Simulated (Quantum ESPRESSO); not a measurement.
# AlSbTe3 (Pm-3m): what goes wrong in a phonon run

Wanted: the program's answer to mistakes in the inputs for AlSbTe3 (Pm-3m).

Main program and level: Quantum ESPRESSO 7.5; DFT LDA, scalar-relativistic, plane waves, JTH PAW pseudopotentials.

The structure was built from a prototype and need not be the compound's stable phase.

## Step 1: Set-up

It takes space group Pm-3m (No. 221, cubic). The conventional cell has a = 5.190 Å, b = 5.190 Å, c = 5.190 Å, α = 90.00°, β = 90.00°, γ = 90.00°. Nearest to Sb lie 12 Te at 3.67 Å. Nearest to Al lie 6 Te at 2.59 Å. Nearest to Te lie 2 Al at 2.59 Å. Farther neighbours and most contacts between anions are not listed.

## Step 2: Ground state

The response is built on this ground state, so it is converged far tighter than an energy would need. Occupations are smeared.

scf.in reads:

```
 &control
    calculation='scf',
    prefix='x',
    outdir='./tmp',
    pseudo_dir='./pseudo',
    tprnfor=.true.,
    tstress=.true.,
 /
 &system
    ibrav=0,
    nat=5,
    ntyp=3,
    ecutwfc=40.0,
    ecutrho=200.0,
    occupations='smearing',
    smearing='mv',
    degauss=0.02,
 /
 &electrons
    conv_thr=1.0d-12,
    mixing_beta=0.7,
    electron_maxstep=100,
 /
ATOMIC_SPECIES
 Sb    121.7600  Sb.upf
 Al     26.9815  Al.upf
 Te    127.6000  Te.upf
CELL_PARAMETERS angstrom
     5.189712757    0.000000000    0.000000000
     0.000000000    5.189712757    0.000000000
     0.000000000    0.000000000    5.189712757
ATOMIC_POSITIONS crystal
 Sb     0.000000000   0.000000000   0.000000000
 Al     0.500000000   0.500000000   0.500000000
 Te     0.500000000   0.500000000   0.000000000
 Te     0.500000000   0.000000000   0.500000000
 Te     0.000000000   0.500000000   0.500000000
K_POINTS automatic
 6 6 6 0 0 0
```

Launch:

```console
$ OMP_NUM_THREADS=1 mpirun -n 4 pw.x -nk 4 -in scf.in > scf.out
```

The log of the run:

```text
[banners, grids, parts of the stress and lines that vanish by symmetry left out]
Program PWSCF v.7.5
     file Sb.upf: wavefunction(s)  0S 0P 4D 0D renormalized
     file Al.upf: wavefunction(s)  3S 0S 3P 0P renormalized
[...]
kinetic-energy cutoff     =      40.0000  Ry
     charge density cutoff     =     200.0000  Ry
     scf convergence threshold =      1.0E-12
[...]
Exchange-correlation= SLA PW NOGX NOGC
                           (   1   4   0   0   0   0   0)
[...]
48 Sym. Ops., with inversion, found
[...]
number of k points=    20  Marzari-Vanderbilt smearing, width (Ry)=  0.0200
[...]
End of self-consistent calculation
[...]
the Fermi energy is     7.2368 ev
!    total energy              =   -1556.15741111 Ry
[...]
convergence has been achieved in  13 iterations
[...]
atom    1 type  1   force =     0.00000000    0.00000000    0.00000000
     atom    2 type  2   force =     0.00000000    0.00000000    0.00000000
     atom    3 type  3   force =     0.00000000    0.00000000    0.00000000
     atom    4 type  3   force =     0.00000000    0.00000000    0.00000000
     atom    5 type  3   force =     0.00000000    0.00000000    0.00000000
     Total force =     0.000000     Total SCF correction =     0.000000
[...]
total   stress  (Ry/bohr**3)                   (kbar)     P=       -0.25
[...]
XML data file, charge density, pseudopotentials, collected wavefunctions

   JOB DONE.
```

The job ended after 11 s (4 MPI ranks of Arm Neoverse V2, shared host).

Numbers from this step:

* volume per atom: 27.96 Å³
* pressure: -0.02500 GPa
* gap on the k-mesh: 0 eV

The cell stands at -0.025 GPa, close enough for phonons.

## Step 3: Zone-centre response

At q = 0 one unit cell holds all displacements; symmetry groups them into irreducible representations that are solved one by one. With smeared occupations no response to a homogeneous field can be asked.

ph.in reads:

```
phonons
 &inputph
    prefix='x',
    outdir='./tmp',
    fildyn='g.dyn',
    tr2_ph=1.0d-18,
    alpha_mix(1)=0.4,
    nmix_ph=8,
 /
0.000000000000 0.000000000000 0.000000000000
```

Launch:

```console
$ OMP_NUM_THREADS=1 mpirun -n 4 ph.x -nk 4 -in ph.in > ph.out
```

The log of the run:

```text
[banners, grids, parts of the stress and lines that vanish by symmetry left out]
[banner, memory and clock lines left out]
Program PHONON v.7.5

     ./tmp/x.save/

     file Sb.upf: wavefunction(s)  0S 0P 4D 0D renormalized
     file Al.upf: wavefunction(s)  3S 0S 3P 0P renormalized
     file Te.upf: wavefunction(s)  0S 0P renormalized

     IMPORTANT: XC functional enforced from input :
     Exchange-correlation= PW
                           (   1   4   0   0   0   0   0)
     Any further DFT definition will be discarded
     Please, verify this is what you really want

     G-vector sticks info

     negative rho (up, down):  1.870E-02 0.000E+00
     Reading collected, re-writing distributed wavefunctions in ./tmp/

     Number and degeneracy of irreps per q-point
       N         xq(1)         xq(2)         xq(3)   N irreps
       1   0.000000000   0.000000000   0.000000000       5
        3   3   3   3   3

     Calculation of q =    0.0000000   0.0000000   0.0000000

     phonons

     bravais-lattice index     =            0
     lattice parameter (alat)  =       9.8071  a.u.
     unit-cell volume          =     943.2495 (a.u.)^3
     number of atoms/cell      =            5
     number of atomic types    =            3
     kinetic-energy cut-off    =      40.0000  Ry
     charge density cut-off    =     200.0000  Ry
     convergence threshold     =      1.0E-18
     beta                      =       0.4000
     number of iterations used =            8
     Exchange-correlation= PW
                           (   1   4   0   0   0   0   0)

     celldm(1)=    9.80714  celldm(2)=    0.00000  celldm(3)=    0.00000
     celldm(4)=    0.00000  celldm(5)=    0.00000  celldm(6)=    0.00000

     crystal axes: (cart. coord. in units of alat)
               a(1) = (  1.0000  0.0000  0.0000 )
               a(2) = (  0.0000  1.0000  0.0000 )
               a(3) = (  0.0000  0.0000  1.0000 )

     reciprocal axes: (cart. coord. in units 2 pi/alat)
               b(1) = (  1.0000  0.0000  0.0000 )
               b(2) = (  0.0000  1.0000  0.0000 )
               b(3) = (  0.0000  0.0000  1.0000 )

     Atoms inside the unit cell:

     Cartesian axes

     site n.  atom      mass           positions (alat units)
        1  Sb    121.7600   tau(    1) = (    0.00000    0.00000    0.00000  )
        2  Al     26.9815   tau(    2) = (    0.50000    0.50000    0.50000  )
        3  Te    127.6000   tau(    3) = (    0.50000    0.50000    0.00000  )
        4  Te    127.6000   tau(    4) = (    0.50000    0.00000    0.50000  )
        5  Te    127.6000   tau(    5) = (    0.00000    0.50000    0.50000  )

     Computing dynamical matrix for
                    q = (   0.0000000   0.0000000   0.0000000 )

     49 Sym.Ops. (with q -> -q+G )

     G cutoff =  487.2531  (  45025 G-vectors)     FFT grid: ( 45, 45, 45)
     G cutoff =  389.8025  (  32231 G-vectors)  smooth grid: ( 40, 40, 40)

     number of k points=    20  Marzari-Vanderbilt smearing, width (Ry)=  0.0200
                       cart. coord. in units 2pi/alat
        k(    1) = (   0.0000000   0.0000000   0.0000000), wk =   0.0092593
        k(    2) = (   0.0000000   0.0000000   0.1666667), wk =   0.0555556
        k(    3) = (   0.0000000   0.0000000   0.3333333), wk =   0.0555556
        [... further k-points left out ...]

     PseudoPot. # 1 for Sb read from file:
     ./pseudo/Sb.upf
     Pseudo is Projector augmented-wave + core cor, Zval = 15.0
     Shape of augmentation charge: BESSEL
     Using radial grid of 1092 points,  6 beta functions with:
                l(1) =   0
                l(2) =   0
                l(3) =   1
                l(4) =   1
                l(5) =   2
                l(6) =   2
     Q(r) pseudized with 0 coefficients

     PseudoPot. # 2 for Al read from file:
     ./pseudo/Al.upf
     Pseudo is Projector augmented-wave + core cor, Zval =  3.0
     Shape of augmentation charge: SINC**2
     Using radial grid of  982 points,  4 beta functions with:
                l(1) =   0
                l(2) =   0
                l(3) =   1
                l(4) =   1
     Q(r) pseudized with 0 coefficients

     PseudoPot. # 3 for Te read from file:
     ./pseudo/Te.upf
     Pseudo is Projector augmented-wave + core cor, Zval =  6.0
     Shape of augmentation charge: SINC**2
     Using radial grid of 1093 points,  4 beta functions with:
                l(1) =   0
                l(2) =   0
                l(3) =   1
                l(4) =   1
     Q(r) pseudized with 0 coefficients

     Mode symmetry, O_h (m-3m)  point group:

     Atomic displacements:
     There are    5 irreducible representations

     Representation     1      3 modes -  To be done

     Representation     2      3 modes -  To be done

     Representation     3      3 modes -  To be done

     Representation     4      3 modes -  To be done

     Representation     5      3 modes -  To be done

     Alpha used in Ewald sum =   1.9000

     negative rho (up, down):  1.870E-02 0.000E+00

     Representation #   1 modes #   1   2   3

     Self-consistent Calculation
      iter #   1   av.it.:   4.7
      thresh= 1.000E-02 alpha_mix =  0.400 |ddv_scf|^2 =  7.268E-08
      iter #   2   av.it.:  13.9
      thresh= 2.696E-05 alpha_mix =  0.400 |ddv_scf|^2 =  2.135E-09
      iter #   3   av.it.:  14.8
      thresh= 4.620E-06 alpha_mix =  0.400 |ddv_scf|^2 =  1.410E-10
      iter #   4   av.it.:  14.9
      thresh= 1.187E-06 alpha_mix =  0.400 |ddv_scf|^2 =  1.473E-11
      iter #   5   av.it.:  15.4
      thresh= 3.838E-07 alpha_mix =  0.400 |ddv_scf|^2 =  2.966E-13
      iter #   6   av.it.:  15.6
      thresh= 5.446E-08 alpha_mix =  0.400 |ddv_scf|^2 =  1.188E-14
      iter #   7   av.it.:  15.3
      thresh= 1.090E-08 alpha_mix =  0.400 |ddv_scf|^2 =  7.702E-16
      iter #   8   av.it.:  15.8
      thresh= 2.775E-09 alpha_mix =  0.400 |ddv_scf|^2 =  3.901E-17
      iter #   9   av.it.:  15.2
      thresh= 6.246E-10 alpha_mix =  0.400 |ddv_scf|^2 =  2.946E-19

     End of self-consistent calculation

     Convergence has been achieved

     Representation #   2 modes #   4   5   6

     Self-consistent Calculation
      iter #   1   av.it.:   3.5
      thresh= 1.000E-02 alpha_mix =  0.400 |ddv_scf|^2 =  2.214E-08
      iter #   2   av.it.:  12.8
      thresh= 1.488E-05 alpha_mix =  0.400 |ddv_scf|^2 =  5.413E-10
      iter #   3   av.it.:  13.9
      thresh= 2.327E-06 alpha_mix =  0.400 |ddv_scf|^2 =  3.149E-11
      iter #   4   av.it.:  14.0
      thresh= 5.612E-07 alpha_mix =  0.400 |ddv_scf|^2 =  4.430E-12
      iter #   5   av.it.:  13.8
      thresh= 2.105E-07 alpha_mix =  0.400 |ddv_scf|^2 =  4.297E-14
[...]
End of self-consistent calculation

     Convergence has been achieved

     Representation #   3 modes #   7   8   9

     Self-consistent Calculation
[...]
End of self-consistent calculation

     Convergence has been achieved

     Representation #   4 modes #  10  11  12

     Self-consistent Calculation
[...]
End of self-consistent calculation

     Convergence has been achieved

     Representation #   5 modes #  13  14  15

     Self-consistent Calculation
      iter #   1   av.it.:   4.2
      thresh= 1.000E-02 alpha_mix =  0.400 |ddv_scf|^2 =  1.283E-08
      iter #   2   av.it.:  12.7
      thresh= 1.133E-05 alpha_mix =  0.400 |ddv_scf|^2 =  1.266E-09
      iter #   3   av.it.:  13.6
      thresh= 3.559E-06 alpha_mix =  0.400 |ddv_scf|^2 =  5.505E-11
      iter #   4   av.it.:  14.1
      thresh= 7.419E-07 alpha_mix =  0.400 |ddv_scf|^2 =  2.019E-13
      iter #   5   av.it.:  14.7
      thresh= 4.493E-08 alpha_mix =  0.400 |ddv_scf|^2 =  3.275E-14
      iter #   6   av.it.:  14.7
      thresh= 1.810E-08 alpha_mix =  0.400 |ddv_scf|^2 =  1.630E-16
      iter #   7   av.it.:  14.6
      thresh= 1.277E-09 alpha_mix =  0.400 |ddv_scf|^2 =  9.234E-19

     End of self-consistent calculation

     Convergence has been achieved

     Number of q in the star =    1
     List of q in the star:
          1   0.000000000   0.000000000   0.000000000

     Diagonalizing the dynamical matrix

     q = (    0.000000000   0.000000000   0.000000000 )

 **************************************************************************
     freq (    1) =      -2.627500 [THz] =     -87.643966 [cm-1]
     freq (    2) =      -2.627500 [THz] =     -87.643966 [cm-1]
     freq (    3) =      -2.627500 [THz] =     -87.643966 [cm-1]
     freq (    4) =      -1.943351 [THz] =     -64.823207 [cm-1]
     freq (    5) =      -1.943351 [THz] =     -64.823207 [cm-1]
     freq (    6) =      -1.943351 [THz] =     -64.823207 [cm-1]
     freq (    7) =      -0.413761 [THz] =     -13.801570 [cm-1]
     freq (    8) =      -0.413761 [THz] =     -13.801570 [cm-1]
     freq (    9) =      -0.413761 [THz] =     -13.801570 [cm-1]
     freq (   10) =       0.020587 [THz] =       0.686718 [cm-1]
     freq (   11) =       0.020587 [THz] =       0.686718 [cm-1]
     freq (   12) =       0.020587 [THz] =       0.686718 [cm-1]
     freq (   13) =       9.582513 [THz] =     319.638240 [cm-1]
     freq (   14) =       9.582513 [THz] =     319.638240 [cm-1]
     freq (   15) =       9.582513 [THz] =     319.638240 [cm-1]
 **************************************************************************

     Mode symmetry, O_h (m-3m)  point group:

     freq (   1-   3) =        -87.6  [cm-1]   --> T_1u G_15  G_4- I
     freq (   4-   6) =        -64.8  [cm-1]   --> T_2u G_25  G_5-
     freq (   7-   9) =        -13.8  [cm-1]   --> T_1u G_15  G_4- I
     freq (  10-  12) =          0.7  [cm-1]   --> T_1u G_15  G_4- I
     freq (  13-  15) =        319.6  [cm-1]   --> T_1u G_15  G_4- I
```

The job ended after 5.6 min (4 MPI ranks).

This step gave:

```
largest acoustic frequency at the zone centre before the sum rule : 0.69 cm⁻¹
highest optical zone-centre mode (no LO-TO term)                  : 319.6 cm⁻¹
lowest optical zone-centre mode                                   : -87.64 cm⁻¹
```

The acoustic modes at Γ come out as far as 0.7 cm⁻¹ from zero, where they should vanish, a small numerical error. The lowest optical mode is imaginary, 88i cm⁻¹, an instability at this level and on this k mesh.

## Step 4: Ground state: fixed occupations on a metal

A fault is put into the input on purpose.

Edit scf.in of step 2 so:

```diff
@@ -14,10 +14,9 @@
     ecutrho=200.0,
-    occupations='smearing',
-    smearing='mv',
-    degauss=0.02,
+    occupations='fixed',
+    nbnd=20,
  /
  &electrons
-    conv_thr=1.0d-12,
+    conv_thr=1.0d-10,
     mixing_beta=0.7,
-    electron_maxstep=100,
+    electron_maxstep=60,
  /
```

Launch:

```console
$ OMP_NUM_THREADS=1 mpirun -n 4 pw.x -nk 4 -in scf.in > scf.out
```

The log of the run:

```text
[banners, grids, parts of the stress and lines that vanish by symmetry left out]
[banner, memory and clock lines left out]
Program PWSCF v.7.5

[...]
kinetic-energy cutoff     =      40.0000  Ry
     charge density cutoff     =     200.0000  Ry
     scf convergence threshold =      1.0E-10
[...]
Exchange-correlation= SLA PW NOGX NOGC
                           (   1   4   0   0   0   0   0)
[...]
48 Sym. Ops., with inversion, found
[...]
number of k points=    20
[...]
ethr =  4.68E-13,  avg # of iterations =  1.9

     negative rho (up, down):  1.896E-02 0.000E+00

[key lines of the parts left out:]
total energy              =   -1556.12585686 Ry
```

Wall time 18 s (4 MPI ranks).

The estimated accuracy by cycle runs 2e+00, 1e+01, 7e-02, ..., 2e-08, 4e-09, 2e-09 eV.

The run was cut off at its time limit.

The fault: fixed occupations on a metal.

Bands cross the Fermi level, so a fixed count at every k-point fills the wrong states; smearing or tetrahedra are needed.

## Step 5: Linear response at Γ: a threshold that can't be met

A fault is put into the input on purpose.

It starts from a fresh copy of the ground state of step 2.

ph.in reads:

```
phonons
 &inputph
    prefix='x',
    outdir='./tmp',
    fildyn='b.dyn',
    tr2_ph=1.0d-30,
    alpha_mix(1)=0.4,
    nmix_ph=8,
    niter_ph=50,
 /
0.000000000000 0.000000000000 0.000000000000
```

Launch:

```console
$ OMP_NUM_THREADS=1 mpirun -n 4 ph.x -nk 4 -in ph.in > ph.out
```

The log of the run:

```text
[banners, grids, parts of the stress and lines that vanish by symmetry left out]
[banner, memory and clock lines left out]
Program PHONON v.7.5

[...]
Exchange-correlation= PW
                           (   1   4   0   0   0   0   0)
[...]
kinetic-energy cut-off    =      40.0000  Ry
     charge density cut-off    =     200.0000  Ry
     convergence threshold     =      1.0E-30
[...]
Exchange-correlation= PW
                           (   1   4   0   0   0   0   0)
[...]
q = (   0.0000000   0.0000000   0.0000000 )
     49 Sym.Ops. (with q -> -q+G )
     G cutoff =  487.2531  (  45025 G-vectors)     FFT grid: ( 45, 45, 45)
     G cutoff =  389.8025  (  32231 G-vectors)  smooth grid: ( 40, 40, 40)
     number of k points=    20  Marzari-Vanderbilt smearing, width (Ry)=  0.0200
[...]
Mode symmetry, O_h (m-3m)  point group:
[...]
Representation #   1 modes #   1   2   3
     Self-consistent Calculation
      iter #   1   av.it.:   4.7
      thresh= 1.000E-02 alpha_mix =  0.400 |ddv_scf|^2 =  7.268E-08
```

It took 13 s on 4 MPI ranks.

The run was cut off at its time limit.

The fault: a threshold that can't be met.

The threshold lies under the numerical noise of this run and has to be raised.

## Step 6: What came out

- Fixed occupations on a metal (pw.x): cut off at the time limit
- A threshold that can't be met (ph.x): cut off at the time limit

In words: With fixed occupations on a metal and a threshold that can't be met the run met its time limit without a result.

[Host names and launcher messages were left out of these logs when they were recorded.]

[Logs are printed without paths, hosts, clocks, repeated set-up lines and the standing remarks that a program may print on its own settings, such as how far it seeks lower states.]

[Hosts, paths, dates, database ids (printed as entryN), source tags and the programs' standing remarks are cut or masked in the printed files.]
